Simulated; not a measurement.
**SiSe2 (1T monolayer): band edges against the vacuum level**

How far do hybrids and GW move each band edge of SiSe2 (1T monolayer) on an absolute scale?

Calculated with an electronic-structure code; density functionals and G0W0, plane waves, PAW, Coulomb interaction cut off across the vacuum.

### Step 1. The starting structure

The cell holds 3 atoms: 1 Si and 2 Se. Its edges and angles: a = 3.508 Å, b = 3.508 Å, c = 28.900 Å, α = 90.0°, β = 90.0°, γ = 120.0°. Vacuum lies along c.

The structure was relaxed with PBE. The runs that relaxed it are not among those shown. The Coulomb interaction is cut off across the vacuum.

### Step 2. PBE, 6×6×1 mesh

The cheap functional maps the bands first; the places of the edges decide which points the dearer methods must see.

This step: DFT, PBE, plane waves, PAW; PAW set soft_1.

Input file input.yaml:

```yaml
crystal:
  lattice:
    - [3.5082383166, 0.0, 0.0]
    - [-1.7541191583, 3.0382235047, 0.0]
    - [0.0, 0.0, 28.9]
  atoms:
    - { symbol: Si, position: [0.0, 0.0, 0.5] }
    - { symbol: Se, position: [0.3333333333, 0.6666666667, 0.5496987747] }
    - { symbol: Se, position: [0.6666666667, 0.3333333333, 0.4503012253] }
  periodic: [true, true, false]
kpoints:
  mp_grid: { grid: [6, 6, 1] }
  band_path:
    path:
      - [0, 0, 0]
      - [0.5, 0, 0]
      - [0.3333333333333, 0.3333333333333, 0]
      - [0, 0, 0]
    npoints: 10
hamiltonian:
  xc: pbe
  pseudopotentials: { kind: paw, paw: { folder: soft_1 } }
scf:
  occupations: { method: fermi_dirac, width: 0.02 }
  n_extra_bands: 5
output:
  eigenvalues: true
  forces: true
  stress: true
  write_density: true
  write_potential: true
  elf: true
  volumetric_format: npy
```

The run is started by

```bash
$ dft run input.yaml --threads 4 --pin off --max-ram 17510MiB --backend cpu --events-out ev --progress --plain --runs-dir out
```

Numbers of over 12 decimals in the logs are rounded to 6 here.

What it wrote:

```text
scf.n_extra_bands = 5 over 18 filled bands (N_el = 36.0): the run solves 23 bands
Engine: dft, aarch64-unknown-linux-gnu
Pseudopotentials: kind: paw
Pseudopotential: Si, paw, valence charge 4, recommended cutoff 420 eV (normal), soft_1/Si.paw
Pseudopotential: Se, paw, valence charge 16, recommended cutoff 420 eV (normal), soft_1/Se.paw
Functional definition: PBE
  parameter kappa = 0.804
  parameter beta = 0.066725
  exchange = pbe_x(kappa = kappa, mu = beta*pi^2/3)
  correlation = pbe_c(beta = beta)
Crystal: 3 atoms, lattice volume = 308.040 Å³
Basis set: ecut = 420 eV, 5971 PW (Γ), exchange–correlation on 48×48×400 points (8 copies of the dense FFT grid, shifted against one another)
Bands: 23, of which v1, the nominal top of the filled ones, is band 18 counted from 1 (17 counted from 0)
Symmetry: 12 space group operations
Space group: P-3m1 (ITA 164), of the structure as read, at distance tolerance 6.8e-5 Å
k-points: 7 of 36
Non-local potential: Si, projectors of the file, l = 0: 2, l = 1: 2, l = 2: 1
Non-local potential: Se, projectors of the file, l = 0: 2, l = 1: 2, l = 2: 3, l = 3: 1
PAW form: soft (Blöchl's): semilocal exchange-correlation on the pseudo side does not see the compensation charge
PAW one-centre angular grid: Si, 110 points (default); XC on 64 Gauss nodes
PAW one-centre angular grid: Se, 590 points (default); XC on 64 Gauss nodes
Initial density: superposition of atomic densities (neutral atoms: chi_scale 0, normalization atom)
Initial wavefunctions: pseudopotential atomic-orbital guess
Functional: x = pbe(κ = 0.804, μ = 0.219515), c = pbe(β = 0.066725)
iter 1 solved again at ethr=1.66e-3 eV; its pass at ethr=3.10e-3 eV (dr2=5.96e-1 eV) is discarded
SCF iter   1: F=—  HF=-11575.092605 eV  |F-HF|=—  |Δ(HF+E_count)|=         —  Δρ=1.43e-2  dr2=6.04e-1  ethr=1.66e-3  ⟨swp⟩=1.9  Hψ=1510  notcnv=0
preconditioner: auto → none  [insulator: Δε(μ)=0.672 eV  Ē_g=10.538 eV  σ=0.020 eV  W_gap=1.00  n_scr=16 (ndim 8)  ℏωp=8.5 eV  f_vac=0.761  D(μ)=0.00/eV (n_scr^D=0)  ε∞_Penn≈1.6]
SCF iter   2: F=—  HF=-11574.968478 eV  |F-HF|=—  |Δ(HF+E_count)|=   1.24e-1  Δρ=6.35e-3  dr2=7.96e-2  ethr=1.66e-3  ⟨swp⟩=3.6  Hψ=302  notcnv=0
SCF iter   3: F=—  HF=-11574.965786 eV  |F-HF|=—  |Δ(HF+E_count)|=   2.69e-3  Δρ=2.01e-3  dr2=2.17e-2  ethr=2.21e-4  ⟨swp⟩=3.7  Hψ=329  notcnv=0  defer=1
SCF iter   4: F=—  HF=-11574.965068 eV  |F-HF|=—  |Δ(HF+E_count)|=   7.19e-4  Δρ=9.50e-4  dr2=1.16e-2  ethr=6.04e-5  ⟨swp⟩=4.6  Hψ=314  notcnv=0  defer=2
SCF iter   5: F=—  HF=-11574.962466 eV  |F-HF|=—  |Δ(HF+E_count)|=   2.60e-3  Δρ=2.23e-4  dr2=1.70e-4  ethr=3.21e-5  ⟨swp⟩=3.4  Hψ=284  notcnv=0  defer=4
SCF iter   6: F=—  HF=-11574.962438 eV  |F-HF|=—  |Δ(HF+E_count)|=   2.82e-5  Δρ=4.79e-5  dr2=4.01e-6  ethr=4.71e-7  ⟨swp⟩=3.0  Hψ=364  notcnv=0  defer=4
SCF iter   7: F=—  HF=-11574.962401 eV  |F-HF|=—  |Δ(HF+E_count)|=   3.73e-5  Δρ=1.05e-5  dr2=2.96e-7  ethr=1.11e-8  ⟨swp⟩=3.4  Hψ=342  notcnv=0  defer=4
SCF iter   8: F=-11574.962401 eV  HF=-11574.962401 eV  |F-HF|=5.23e-8  |Δ(HF+E_count)|=   3.69e-7  Δρ=2.01e-6  dr2=1.05e-8  ethr=2.78e-10  ⟨swp⟩=21.0  Hψ=1607  notcnv=0
SCF 1 converged in 8 iterations: F = -11574.962401 eV  dr2 = 1.05e-8
  Residual-converged pass: ⟨swp⟩=1.0  Hψ=189  notcnv=0  max |occ|·‖R‖ = 7.0e-9 eV (tolerance 1.0e-8 eV)  dr2=1.05e-8  dr2_onsite=5.47e-8  max |Δocc| = 1.1e-15
[...]
NSCF: frozen V_eff on 31 k-points
SCF converged after 8 iterations
Free energy (F): -11574.962401 eV
Harris-Foulkes:  -11574.962401 eV  (|F-HF|=5.23e-8)
Internal energy: -11574.962400 eV  (E = F + TS)
E sigma→0 (E₀):  -11574.962400 eV
Entropy (-TS):   -0.000001 eV (-0.000 meV/atom)
Fermi energy:    -5.406476 eV
--- Per-component energies (eV) ---
  E_band       = -1233.660106
  E_kinetic    = 264.581218
  E_local      = -66685.549903  (includes V_loc(G=0)·N_el)
  E_nonlocal   = -688.346481
  E_hartree    = 33241.430911
  E_xc         = -227.327183
  E_vxc        = -229.530422  (∫ρ·V_xc dr)
  E_paw        = -4771.316438  (= ΣΔE_a)
  E_vpaw       = -377.662110  (= ΣTr[D̂ρ^β])
  E_aug_tail   = -0.000731  (compensation charges beyond the density's cutoff)
  E_ewald      = 27291.566207
  E_smearing   = -0.000001  (= −TS)
  E_closure    = -0.000000  (closes the sum)
  Σ components = -11574.962401   (vs F -11574.962401, Δ=0.00e0)
--- Forces (eV/Å), atoms counted from 1 ---
  atom   1  Si     0.00000000     0.00000000     0.00000000
  atom   2  Se     0.00000000    -0.00000000    -0.02392453
  atom   3  Se    -0.00000000     0.00000000     0.02392453
  max |Σ_I F_I| component: 2.31e-18 eV/Å
--- 2D stress c σ (N/m, compression-positive) ---
        0.113097       0.000000       0.000000
       -0.000000       0.113097       0.000000
        0.000000       0.000000       0.000000
  P = ½ c Tr σ = 0.1131 N/m
--- Band table (eV; the first three rows and the last of 7) ---
  k-point 0: bands = [... 14 lower, -6.1651, -6.1651, -5.9702, -5.9702, -3.4216, -2.1632, -1.3240, -1.3240, ... 1 higher]
  k-point 1: bands = [... 14 lower, -7.2895, -7.2477, -6.9133, -5.6586, -2.9506, -1.5433 (-1.5433°), -0.6947 (-0.6947°), -0.3430, ... 1 higher]
  k-point 2: bands = [... 14 lower, -8.6444, -8.2061, -6.6958, -6.0337, -4.4748, -1.1789, -0.7066, 0.1490, ... 1 higher]
  k-point 6: bands = [... 14 lower, -10.3676, -9.9420, -6.8622, -6.8622, -3.6135, -0.1437, -0.1437, 0.8922, ... 1 higher]
  ° read free of the cell's end (the report's vacuum.weakly_bound_levels)
```

It took 2.6 s on 4 threads of Arm Neoverse V1, shared host; peak memory 0.57 GiB; 9.6 s of CPU time.

In the SCF lines HF is the Harris–Foulkes energy and dr2 the Hartree energy of the density residual, in eV; the loop may stop once dr2 is under the threshold and the program's other checks hold. Hψ counts applications of the Hamiltonian.

This step gave:

| Item | Value |
| --- | --- |
| filled bands | 18 |
| gap | 0.4780 eV |
| valence top at | k = (0.150, 0.000, 0.000) |
| conduction bottom at | M |
| least direct gap | 1.087 eV |
| cell height | 28.9 Å |
| thickness between outer atoms | 2.873 Å |
| ionisation potential (top face) | 5.646 eV |
| electron affinity (top face) | 5.168 eV |

The gap is indirect, with the least direct gap 0.61 eV higher.

Planar mean of the electrostatic potential energy against height above the sheet's middle:

| height above the sheet's middle (Å) | planar mean of the electrostatic potential energy (eV) |
| --- | --- |
| -5.5 | -3.1e-4 |
| -5.0 | -0.00132 |
| -4.5 | -0.00566 |
| -4.0 | -0.0249 |
| -3.5 | -0.108 |
| -3.0 | -0.478 |
| -2.5 | -2.14 |
| -2.0 | -6.93 |
| -1.5 | -7.72 |
| -1.0 | -9.72 |
| -0.5 | -11.8 |
| 0.0 | -12.4 |
| 0.5 | -11.8 |
| 1.0 | -9.72 |
| 1.5 | -7.72 |
| 2.0 | -6.93 |
| 2.5 | -2.14 |
| 3.0 | -0.478 |
| 3.5 | -0.108 |
| 4.0 | -0.0249 |
| 4.5 | -0.00566 |
| 5.0 | -0.00132 |
| 5.5 | -3.1e-4 |

### Step 3. HSE06, 6×6×1 mesh

The screened hybrid is the usual rung above semilocal functionals: a quarter of exact exchange, cut off beyond a few ångström.

This step: DFT, HSE06, plane waves, PAW; PAW set soft_1.

Input file input.yaml:

```yaml
crystal:
  lattice:
    - [3.5082383166, 0.0, 0.0]
    - [-1.7541191583, 3.0382235047, 0.0]
    - [0.0, 0.0, 28.9]
  atoms:
    - { symbol: Si, position: [0.0, 0.0, 0.5] }
    - { symbol: Se, position: [0.3333333333, 0.6666666667, 0.5496987747] }
    - { symbol: Se, position: [0.6666666667, 0.3333333333, 0.4503012253] }
  periodic: [true, true, false]
kpoints:
  mp_grid: { grid: [6, 6, 1] }
  band_path:
    path:
      - [0.0, 0.0, 0.0]
      - [0.5, 0.0, 0.0]
      - [0.3333333333, 0.3333333333, 0.0]
      - [0.15, 0.0, 0.0]
    npoints: 1
hamiltonian:
  xc: hse06
  pseudopotentials: { kind: paw, paw: { folder: soft_1 } }
scf:
  occupations: { method: fixed }
  n_extra_bands: 5
  convergence: { dr2_threshold: 1.0e-10 }
output:
  eigenvalues: true
```

What it wrote:

```text
[...]
davidson cushion auto → on  (no smearing: the cushion is to keep the highest requested band from converging to the state above it; pin scf.eigensolver.cushion to override)
Crystal: 3 atoms, lattice volume = 308.040 Å³
Basis set: ecut = 420 eV, 5971 PW (Γ)
Bands: 23, of which v1, the nominal top of the filled ones, is band 18 counted from 1 (17 counted from 0)
Symmetry: 12 space group operations
[...]
k-points: 7 of 36
[...]
SCF iter   6: F=-11574.967459 eV  HF=-11574.967457 eV  |F-HF|=2.30e-6  |Δ(HF+E_count)|=   3.75e-6  Δρ=6.56e-5  dr2=6.35e-6  ethr=2.80e-7  ⟨swp⟩=3.1  Hψ=415  notcnv=0
SCF 1 stopped early in 6 iterations: F = -11574.967459 eV  dr2 = 6.35e-6
[...]
NSCF: frozen V_eff on 4 k-points
hybrid SCF converged: 2 outer / 14 inner (+6 warm-up), last move |dexx| = 7.01e-7 eV, tail = 2.80e-8 eV
Stability not checked: this state was not tested for a lower state beside it, because the functional holds exact exchange (a hybrid, or Hartree-Fock), whose exchange loop this test does not read (fock_operator; see scf.lower_state_search)
Free energy (F): -11578.414254 eV
Frozen-core exchange: fock
[...]
Internal energy: -11578.414254 eV  (E = F + TS)
E sigma→0 (E₀):  -11578.414254 eV
Fermi energy:    -6.184351 eV
[...]
--- Band table (eV; the first three rows and the last of 7) ---
  k-point 0: bands = [... 14 lower, -6.7629, -6.7629, -6.5070, -6.5070, -3.0931, -1.7842, -0.8991, -0.8991, ... 1 higher]
  k-point 1: bands = [... 14 lower, -7.9293, -7.9267, -7.5944, -6.1844, -2.6600, -1.1687, -0.2080, -0.0439, ... 1 higher]
  k-point 2: bands = [... 14 lower, -9.4695, -8.9835, -7.3600, -6.5896, -4.3015, -0.8093, -0.3632, 0.7061, ... 1 higher]
  k-point 6: bands = [... 14 lower, -11.3393, -10.8990, -7.5189, -7.5189, -3.3643, 0.2916, 0.2916, 1.4447, ... 1 higher]
  the weakly bound empty levels are not read free of the cell's end (exact_exchange)
```

Wall time 54 s (4 threads); peak memory 3.7 GiB.

This step gave:

| Item | Value |
| --- | --- |
| gap | 1.122 eV |
| valence top at | k = (0.150, 0.000, 0.000) |
| conduction bottom at | M |
| least direct gap | 1.783 eV |
| cell height | 28.9 Å |
| thickness between outer atoms | 2.873 Å |
| ionisation potential (top face) | 6.172 eV |
| electron affinity (top face) | 5.050 eV |
| exact-exchange fraction | 0.25 |

The gap stands +0.64 eV against PBE.

### Step 4. PBE0, 6×6×1 mesh

PBE0 keeps its quarter of exact exchange at all distances, which suits crystals with ε∞ near 4 best.

This step: DFT, PBE0, plane waves, PAW; PAW set soft_1.

Edit input.yaml of step 3 so:

```diff
@@ -20,3 +20,3 @@
 hamiltonian:
-  xc: hse06
+  xc: pbe0
   pseudopotentials: { kind: paw, paw: { folder: soft_1 } }
@@ -25,3 +25,2 @@
   n_extra_bands: 5
-  convergence: { dr2_threshold: 1.0e-10 }
 output:
```

What it wrote:

```text
[...]
Crystal: 3 atoms, lattice volume = 308.040 Å³
Basis set: ecut = 420 eV, 5971 PW (Γ)
Bands: 23, of which v1, the nominal top of the filled ones, is band 18 counted from 1 (17 counted from 0)
Symmetry: 12 space group operations
[...]
k-points: 7 of 36
[...]
SCF iter   6: F=-11574.967192 eV  HF=-11574.967189 eV  |F-HF|=2.29e-6  |Δ(HF+E_count)|=   3.78e-6  Δρ=6.56e-5  dr2=6.36e-6  ethr=2.76e-7  ⟨swp⟩=3.1  Hψ=415  notcnv=0
[...]
k-point 0: bands = [... 14 lower, -7.1176, -7.1176, -6.8472, -6.8472, -2.7704, -1.4505, -0.5312, -0.5312, ... 1 higher]
  k-point 1: bands = [... 14 lower, -8.2987, -8.2929, -7.9737, -6.5224, -2.3059, -0.8352, 0.1701, 0.2111, ... 1 higher]
  k-point 2: bands = [... 14 lower, -9.8675, -9.3570, -7.7312, -6.9398, -3.9595, -0.4624, -0.0036, 1.0942, ... 1 higher]
  k-point 6: bands = [... 14 lower, -11.7565, -11.3051, -7.8885, -7.8885, -3.0022, 0.6623, 0.6623, 1.8315, ... 1 higher]
  the weakly bound empty levels are not read free of the cell's end (exact_exchange)
[key lines of the parts left out:]
Free energy (F): -11578.452086 eV
Fermi energy:    -6.522385 eV
```

Elapsed: 52 s, on 4 threads; peak memory 3.7 GiB.

This step gave:

```yaml
gap: 1.794 eV
valence_top_at: k = (0.150, 0.000, 0.000)
conduction_bottom_at: M
least_direct_gap: 2.473 eV
ionisation_potential_top_face: 6.508 eV
electron_affinity_top_face: 4.713 eV
```

The gap stands +1.32 eV against PBE.

### Step 5. G0W0@PBE, 116 bands, 6×6×1 mesh

Now the one-shot GW correction: screening in the RPA, then the self-energy of the levels asked for. This step takes PAW set soft_1 files.

This step: G0W0 on PBE, plane waves, PAW; PAW set soft_1.

Input file input.yaml:

```yaml
crystal:
  lattice:
    - [3.5082383166, 0.0, 0.0]
    - [-1.7541191583, 3.0382235047, 0.0]
    - [0.0, 0.0, 28.9]
  atoms:
    - { symbol: Si, position: [0.0, 0.0, 0.5] }
    - { symbol: Se, position: [0.3333333333, 0.6666666667, 0.5496987747] }
    - { symbol: Se, position: [0.6666666667, 0.3333333333, 0.4503012253] }
  periodic: [true, true, false]
kpoints:
  mp_grid: { grid: [6, 6, 1] }
hamiltonian:
  xc: pbe
  pseudopotentials: { kind: paw, paw: { folder: soft_1 } }
scf:
  occupations: { method: fixed }
gw:
  n_empty_bands: 98
  ecut_chi: 27.0
  qp_bands: [v2, c2]
  qp_kpoints: band_edges
  screening: { model: contour_deformation }
```

What it wrote:

```text
[...]
Crystal: 3 atoms, lattice volume = 308.040 Å³
Basis set: ecut = 420 eV, 5971 PW (Γ)
Bands: 22, of which v1, the nominal top of the filled ones, is band 18 counted from 1 (17 counted from 0)
Symmetry: 12 space group operations
[...]
k-points: 7 of 36
[...]
1    20     -1.5428    -7.6153    -3.2894   -11.8424  0.7772    -0.5763    -0.6051  root
[...]
6    17     -6.8620   -16.9054     2.4232   -14.2834  0.7241    -7.0600    -7.0608  root
     6    18     -6.8620   -16.9054     2.4232   -14.2834  0.7241    -7.0600    -7.0608  root
     6    19     -3.6134    -9.7433    -2.9444   -13.6281  0.7528    -2.6382    -2.6730  root
     6    20     -0.1435    -7.4820    -3.7487   -12.1900  0.7502     0.8584     0.8159  root
[key lines of the parts left out:]
SCF converged after 8 iterations
Free energy (F): -11574.962369 eV
Fermi energy:    -5.658413 eV
```

The job ended after 17 s (4 threads; peak memory 0.7 GiB).

Numbers from this step:

| Property | Result |
| --- | --- |
| bands summed | 116 |
| plane waves in the screening matrix | 115 |
| G0W0 gap on the mesh | 1.304 eV |
| k of the valence top | 0, 0.1667, 0 |
| k of the conduction bottom | 0, -0.5, 0 |
| starting gap on the mesh | 0.4902 eV |
| least direct G0W0 gap on the computed points | 1.983 eV |

The gap on the mesh goes from 0.49 eV to 1.30 eV, a correction of +0.81 eV. Between the two edge states, bare exchange in place of the xc potential would open the gap by 5.34 eV, and correlation takes back 4.53 eV.

[end of part 1 of 2]

[Paths, hosts, dates, memory and timing lines, banners, echoed tables and standing remarks are left out of the program output.]

[Logs are printed without paths, hosts, clocks, repeated set-up lines and the standing remarks that a program may print on its own settings, such as how far it seeks lower states.]

[Runs of the session that timed out or met a known fault of the program may be left out.]

[Cells called generated may have been cut or substituted from an entry of the Crystallography Open Database or the Materials Project.]

[Hosts, paths, dates, database ids (printed as entryN), source tags and the programs' standing remarks are cut or masked in the printed files.]
